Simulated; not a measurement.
**How the smearing shapes the phonons of Al-Os-Al stack of (111) layers**

Does Al-Os-Al stack of (111) layers have a Kohn anomaly or a soft branch that a wide smearing hides? The first relaxation steps of the session are not shown, so no cell shown is the starting entry, unless a step says so.

Program: an electronic-structure code. Level of theory: DFT LDA, scalar-relativistic, plane waves, PAW. Results are calculated unless marked as measured.

## Step 1: The cell after earlier relaxation steps

The cell holds 3 atoms: 2 Al and 1 Os. Its edges and angles: a = 2.765 Å, b = 2.765 Å, c = 32.649 Å, α = 90.0°, β = 90.0°, γ = 120.0°. Vacuum lies along c.

## Step 2: Relaxing tightly for phonons

Phonons are second derivatives about the minimum, so the remaining forces must be small: the thresholds are tightened. Earlier relaxation steps are not shown.

input.yaml

```yaml
crystal:
  lattice:
    - [2.7649306281, 0.0, 0.0]
    - [-1.382465314, 2.3945001636, 0.0]
    - [0.0, 0.0, 32.6490652006]
  atoms:
    - { symbol: Al, position: [0.0, 0.0, 0.1742661376] }
    - { symbol: Os, position: [0.3333333333, 0.6666666667, 0.2362170234] }
    - { symbol: Al, position: [0.6666666667, 0.3333333333, 0.2981679093] }
  periodic: [true, true, false]
kpoints:
  mp_grid: { grid: [12, 12, 1] }
hamiltonian:
  xc: lda
scf:
  occupations: { method: methfessel_paxton, width: 0.2 }
output:
  forces: true
  stress: true
  eigenvalues: true
  write_density: true
  write_potential: true
  elf: true
  volumetric_format: npy
relax:
  adjacent_minimum: "off"
  f_tol: 0.001
  max_steps: 60
  cell: { stress_2d_tol: 0.002 }
```

Started as:

```
$ dft run input.yaml --threads 4 --pin off --max-ram 8192MiB --backend cpu --events-out ev --progress --plain --runs-dir out
```

Numbers of over 12 decimals in the logs are rounded to 6 here.

What it wrote:

```text
[the first part of the log is left out]
  E_paw        = -9634.968922  (= ΣΔE_a)
  E_vpaw       = -224.744561  (= ΣTr[D̂ρ^β])
  E_aug_tail   = -0.000090  (compensation charges beyond the density's cutoff)
  E_ewald      = 20809.178214
  E_core_change = 0.474167  (= ΣΔE_core)
  E_smearing   = 0.000015  (= −TS)
  E_closure    = -0.000000  (closes the sum)
  Σ components = -12143.734235   (vs F -12143.734235, Δ=0.00e0)
--- Forces (eV/Å), atoms counted from 1 ---
  atom   1  Al    -0.00000000    -0.00000000    -0.00000646
  atom   2  Os    -0.00000000    -0.00000000     0.00000000
  atom   3  Al     0.00000000     0.00000000     0.00000646
  max |Σ_I F_I| component: 3.53e-23 eV/Å
--- 2D stress c σ (N/m, compression-positive) ---
        0.000478       0.000000       0.000000
        0.000000       0.000478       0.000000
        0.000000       0.000000       0.000000
  P = ½ c Tr σ = 0.0005 N/m
--- Band table (eV; the first three rows and the last of 19) ---
  k-point 0: bands = ["-90.1841", "-49.5217", "-49.3557", "-49.3557", "-15.2015", "-13.1615", "-11.0638", "-7.0846", "-6.6933", "-6.6933", "-6.2022", "-4.1011", "-4.1011", "-1.1276", "-0.6918"]
  k-point 1: bands = ["-90.1807", "-49.5149", "-49.4030", "-49.3669", "-14.9819", "-13.0220", "-10.8293", "-6.9733", "-6.9290", "-6.4638", "-6.3337", "-4.1957", "-4.0419", "-0.9736", "-0.4438"]
  k-point 2: bands = ["-90.1714", "-49.5309", "-49.4964", "-49.3973", "-14.3530", "-12.6178", "-10.1868", "-7.4604", "-6.7159", "-6.5969", "-5.7990", "-4.4406", "-3.7761", "-0.5267", "0.1964"]
  k-point 18: bands = ["-90.1269", "-49.8345", "-49.8345", "-49.4070", "-9.0023", "-9.0023", "-8.2849", "-8.2249", "-8.2249", "-5.4060", "-3.8316", "-3.8316", "-2.1827", "-2.1827", "-1.9804"]
--- Relaxed structure (5 steps of the walk, 4 accepted, 1 SCFs on fresh bases) ---
  F+E_penalty+E_count = -12143.73423469 eV   max|allowed force component| = 6.457e-6 eV/Å   (the final SCF, on the basis selected at the relaxed cell)
  cell:  # Å, volume = 216.3874 Å³
    - [2.766402, -2.88829217015862e-11, 0]
    - [-1.383201, 2.395775, 0]
    - [0, 0, 32.6490652006]
  atoms:
    - { symbol: Al, position: [0, 0, 0.174347] }
    - { symbol: Os, position: [0.333333, 0.666667, 0.236217] }
    - { symbol: Al, position: [0.666667, 0.333333, 0.298087] }
```

Run time: 8.6 s. Hardware: 4 threads of Arm Neoverse V2, shared host; peak memory 0.48 GiB.

Little changed from the start: no atom moved by 0.005 Å and no cell edge by 0.1 %.

Numbers from this step:

| Property | Result |
| --- | --- |
| metallic on mesh | yes |
| gap on the k-mesh | 0 eV |

ELF in the ca plane at fractional y = 0.333, with atoms of Al within 0.2 Å of it. It is the smooth field of the valence electrons, not physical close to the nuclei.

Ten even steps from '0' (0.00) to '9' (0.70), each cell a mean:
```
00000000012579986554334566337996310000000000
00000000012468875444445673012897410000000000
00000000012468875334455662121797410000000000
00000000012478975444444674003897410000000000
00000000012579987654444566458986310000000000
00000000012589987765555456789985310000000000
00000000012589976765565456789975210000000000
00000000012589986764454456789985310000000000
```
Columns run along c (16.0 Å, from fractional 0.00 to 0.49 of the cell), rows up along a (2.8 Å). Atoms in or near the plane, at fractional coordinates: Al at (0.30, 0.67).

Valence density in the ca plane at fractional y = 0.333, with atoms of Al within 0.2 Å of it. It is the smooth field of the valence electrons, not physical close to the nuclei.

Ten steps, logarithmic in the rise over the least value, from '0' (0.0 e/Å³) to '9' (1.8 e/Å³), each cell a mean:
```
00000000001234555556777665545432100000000000
00000000001234455555666665434442100000000000
00000000001234455555666665334442100000000000
00000000001234455555666665434442100000000000
00000000001234555566787766555432100000000000
00000000001234555667899765555432100000000000
00000000001234555667999765555432100000000000
00000000001234555667898765555432100000000000
```
Columns run along c (16.0 Å, from fractional 0.00 to 0.49 of the cell), rows up along a (2.8 Å). Atoms in or near the plane, at fractional coordinates: Al at (0.30, 0.67).

Electrostatic potential energy in the ca plane at fractional y = 0.333, with atoms of Al within 0.2 Å of it. With pseudopotentials it is smooth inside the atoms' cores, unlike the true potential.

Ten even steps from '0' (-23 eV) to '9' (0 eV), each cell a mean:
```
99999999999998655777545662001589999999999999
99999999999998877888777740230278999999999999
99999999999999877888888740451268999999999999
99999999999998777888767750120378999999999999
99999999999998655676423664102689999999999999
99999999999987422564000477556899999999999999
99999999999987411464000377777899999999999999
99999999999987522565100576546789999999999999
```
Columns run along c (16.0 Å, from fractional 0.00 to 0.49 of the cell; values clipped at the 3rd and 97th percentile), rows up along a (2.8 Å). Atoms in or near the plane, at fractional coordinates: Al at (0.30, 0.67).

## Step 3: Wavevectors along a line: Fermi–Dirac smearing of 0.1 eV

The smearing blurs the Fermi surface that screens the phonons; a Fermi–Dirac width is an electronic temperature.

input.yaml

```yaml
crystal:
  lattice:
    - [2.7664021111, 0.0, 0.0]
    - [-1.3832010555, 2.3957745053, 0.0]
    - [0.0, 0.0, 32.6490652006]
  atoms:
    - { symbol: Al, position: [0.0, 0.0, 0.1743468724] }
    - { symbol: Os, position: [0.3333333333, 0.6666666667, 0.2362170234] }
    - { symbol: Al, position: [0.6666666667, 0.3333333333, 0.2980871745] }
  periodic: [true, true, false]
kpoints:
  mp_grid: { grid: [18, 18, 1] }
hamiltonian:
  xc: lda
scf:
  occupations: { method: fermi_dirac, width: 0.1 }
output:
  eigenvalues: true
phonons:
  method: dfpt
  qpoints:
    - [0, 0, 0]
    - [0.166666667, 0.0, 0.0]
    - [0.333333333, 0.0, 0.0]
    - [0.5, 0.0, 0.0]
```

What it wrote:

```text
Warning: crystal.symmetry: narrowed to the stabiliser of the run's FFT grids — unitary ops 12 → 6. A phonons.method: dfpt run fills in the rows of the dynamical matrix that it does not solve by its symmetry operations, which is exact only for operations that map its FFT grids onto themselves: filled in by any other, the frequencies could depend on the order in which like atoms are typed, or, by more than the grids' own error, on where the crystal sits among the grids' points. Excluded: 6 operations. The run can therefore solve more perturbations, solve them on more k-points, or both, and cost more. [rest of the remark cut]
The run solves and reports these wavevectors of phonons.qpoints, in the list's order, at another value: [0.166666667, 0.0, 0.0] as [0.166667, 0.0, 0.0], [0.333333333, 0.0, 0.0] as [0.333333, 0.0, 0.0].
[...]
Crystal: 3 atoms, lattice volume = 216.387 Å³
Basis set: ecut = 420 eV, 4237 PW (Γ), exchange–correlation on 40×40×450 points (8 copies of the dense FFT grid, shifted against one another)
Bands: 15, of which v1, the nominal top of the filled ones, is band 11 counted from 1 (10 counted from 0)
Symmetry: 12 space group operations
k-points: 37 of 324 (irreducible under 6 space group operations, time reversal used)
[...]
SCF iter   1: F=—  HF=-12143.781435 eV  |F-HF|=—  |Δ(HF+E_count)|=         —  Δρ=6.38e-3  dr2=2.65e-1  ethr=1.77e-3  ⟨swp⟩=13.6  Hψ=5868  notcnv=0
[...]
SCF iter   9: F=-12143.754402 eV  HF=-12143.754402 eV  |F-HF|=1.86e-10  |Δ(HF+E_count)|=   4.41e-9  Δρ=4.38e-8  dr2=3.34e-12  ethr=1.00e-12  ⟨swp⟩=16.5  Hψ=5071  notcnv=0
SCF 1 converged in 9 iterations: F = -12143.754402 eV  dr2 = 3.34e-12
[...]
NSCF: frozen V_eff on 37 k-points
[...]
DFPT response loops at q = (0, 0, 0) (fractional): preconditioner auto → none (partly filled bands, converged f_vac=0.729); β = 0.50; Broyden in place of MSR1
[...]
SCF converged after 9 iterations
Free energy (F): -12143.754402 eV
[...]
Internal energy: -12143.697136 eV  (E = F + TS)
E sigma→0 (E₀):  -12143.725769 eV
Entropy (-TS):   -0.057266 eV (-19.089 meV/atom)
Fermi energy:    -4.283919 eV
[...]
--- Band table (eV; the first three rows and the last of 37) ---
  k-point 0: bands = [... 7 lower, -7.0882, -6.6719, -6.6719, -6.2045, -4.1003, -4.1003, -1.1333, -0.6968]
  k-point 1: bands = [... 7 lower, -7.0334, -6.7882, -6.5695, -6.2611, -4.1432, -4.0777, -1.0646, -0.5834]
  k-point 2: bands = [... 7 lower, -7.0899, -6.8660, -6.4365, -6.2665, -4.2637, -3.9820, -0.8609, -0.2704]
  k-point 36: bands = [... 7 lower, -8.2114, -8.2114, -5.4099, -3.8283, -3.8283, -2.1850, -2.1850, -1.9805]
--- Phonons (Γ-DFPT): 6 representative perturbations + reference (Σ response iterations 27) ---
  ASR residual: 4.761e-4 → 0.000e0 eV/Å²; symmetrization residual: 1.330e-5 eV/Å²
  The last average, over the group as it would stand without the narrowing to the FFT grids, took up to 9.354e-7 eV/Å² of the zone centre's force constants
  ASR residual per site (eV/Å²): 2.32e-5 4.76e-4 2.48e-5
  Γ frequencies (cm⁻¹): 0.00 0.00 0.00 140.35 140.35 148.69 148.69 267.92 311.34
  non-analytic LO–TO correction: not included (Born effective charges unavailable; polar crystals: no LO–TO splitting at Γ)
--- Phonons (arbitrary-q DFPT): 4 explicit q-points ---
  q = [0, 0, 0] (of the zone-centre solve; hermiticity 1.78e-6, symmetrization 7.20e-12, taken by the last average 6.24e-8): -0.00 0.00 0.00 140.35 140.35 148.69 148.69 267.92 311.34
  q = [0.166667, 0, 0] (6 solved perturbations in 1485 linear systems a pass and spin channel, the states on 324 of 324 k-point pairs; hermiticity 8.47e-7, symmetrization 8.82e-11, taken by the last average 6.83e-8): 35.41 71.40 96.70 160.99 171.74 197.63 228.81 276.29 295.33
[...]
sum rule: each row above includes the acoustic sum rule's correction from the zone centre's row sums; it moved no ω² by more than (0.82 cm⁻¹)²
```

It took 6.4 min on 4 threads; peak memory 2.3 GiB.

The column dr2 measures how far the density is from self-consistency, as an energy; F and HF (Harris–Foulkes) agree once it is small.

Each wavevector solved by linear response. The frequency by |q| along the line; 7 of 9 lines:

| \|q\| along the line (Å⁻¹) | mode 1 (cm⁻¹) | mode 2 (cm⁻¹) | mode 3 (cm⁻¹) | mode 4 (cm⁻¹) | mode 5 (cm⁻¹) | mode 6 (cm⁻¹) | mode 7 (cm⁻¹) |
| --- | --- | --- | --- | --- | --- | --- | --- |
| 0.000 | 0 | 0 | 0 | 140 | 140 | 149 | 149 |
| 0.437 | 35.4 | 71.4 | 96.7 | 161 | 172 | 198 | 229 |
| 0.874 | 32.8 | 116 | 135 | 199 | 209 | 259 | 281 |
| 1.311 | -90.8 | 114 | 118 | 219 | 225 | 253 | 274 |

## Step 4: Wavevectors along a line: Fermi–Dirac smearing of 0.25 eV

The smearing blurs the Fermi surface that screens the phonons; a Fermi–Dirac width is an electronic temperature.

input.yaml: that of step 3 with these lines changed.

```diff
@@ -15,3 +15,3 @@
 scf:
-  occupations: { method: fermi_dirac, width: 0.1 }
+  occupations: { method: fermi_dirac, width: 0.25 }
 output:
```

Wider smearing eases the sum over k-points of a metal but moves the result away from its zero-temperature value.

What it wrote:

```text
[...]
band count auto-derived: 17 (N_el = 22.0; filled up to band 11; 15 by the electrons, moments and atoms)
[...]
Crystal: 3 atoms, lattice volume = 216.387 Å³
Basis set: ecut = 420 eV, 4237 PW (Γ), exchange–correlation on 40×40×450 points (8 copies of the dense FFT grid, shifted against one another)
Bands: 17, of which v1, the nominal top of the filled ones, is band 11 counted from 1 (10 counted from 0)
Symmetry: 12 space group operations
k-points: 37 of 324 (irreducible under 6 space group operations, time reversal used)
[...]
SCF iter   1: F=—  HF=-12143.919530 eV  |F-HF|=—  |Δ(HF+E_count)|=         —  Δρ=5.89e-3  dr2=1.71e-1  ethr=1.77e-3  ⟨swp⟩=13.6  Hψ=6360  notcnv=0
[...]
SCF iter   9: F=-12143.900274 eV  HF=-12143.900274 eV  |F-HF|=1.53e-10  |Δ(HF+E_count)|=   1.55e-9  Δρ=4.16e-8  dr2=2.76e-12  ethr=1.00e-12  ⟨swp⟩=18.8  Hψ=6034  notcnv=0
SCF 1 converged in 9 iterations: F = -12143.900274 eV  dr2 = 2.76e-12
[...]
SCF converged after 9 iterations
Free energy (F): -12143.900274 eV
[...]
Internal energy: -12143.557306 eV  (E = F + TS)
E sigma→0 (E₀):  -12143.728790 eV
Entropy (-TS):   -0.342968 eV (-114.323 meV/atom)
Fermi energy:    -4.372896 eV
[...]
--- Band table (eV; the first three rows and the last of 37) ---
  k-point 0: bands = [... 7 lower, -7.1421, -6.7602, -6.7602, -6.2449, -4.1932, -4.1932, -1.1606 (-1.1608°), -0.7215 (-0.7228°), ... 2 higher]
  k-point 1: bands = [... 7 lower, -7.0874, -6.8754, -6.6577, -6.3064, -4.2359, -4.1650, -1.0919 (-1.0921°), -0.6084 (-0.6100°), ... 2 higher]
  k-point 2: bands = [... 7 lower, -7.1749, -6.9211, -6.4914, -6.3548, -4.3562, -4.0567, -0.8884 (-0.8886°), -0.2959 (-0.2981°), ... 2 higher]
  k-point 36: bands = [... 7 lower, -8.2892, -8.2892, -5.4513, -3.8742, -3.8742, -2.2180, -2.2180, -2.0416, ... 2 higher]
  ° read free of the cell's end (the report's vacuum.weakly_bound_levels)
[...]
ASR residual: 8.899e-4 → 0.000e0 eV/Å²; symmetrization residual: 1.529e-5 eV/Å²
[...]
ASR residual per site (eV/Å²): 1.64e-5 8.90e-4 1.88e-5
  Γ frequencies (cm⁻¹): 0.00 0.00 0.00 141.45 141.45 149.57 149.57 273.17 305.12
[...]
--- Phonons (arbitrary-q DFPT): 4 explicit q-points ---
[...]
```

Elapsed: 7 min, on 4 threads; peak memory 2.4 GiB.

Each wavevector solved by linear response. Table of frequency by |q| along the line; 7 of 9 lines:

```csv
|q| along the line (Å⁻¹),mode 1 (cm⁻¹),mode 2 (cm⁻¹),mode 3 (cm⁻¹),mode 4 (cm⁻¹),mode 5 (cm⁻¹),mode 6 (cm⁻¹),mode 7 (cm⁻¹)
0.000,0,0,0,141,141,150,150
0.437,36.5,70.8,96.7,162,172,204,226
0.874,41.8,113,131,200,209,263,279
1.311,-56.9,114,116,220,225,256,274
```

Against step 3 (now smearing width 0.25 eV), the free energy moves by -48.6 meV an atom.

[end of part 1 of 2]

[Logs are printed without paths, hosts, clocks, repeated set-up lines and the standing remarks that a program may print on its own settings, such as how far it seeks lower states.]

[Hosts, paths, dates, database ids (printed as entryN), source tags and the programs' standing remarks are cut or masked in the printed files.]
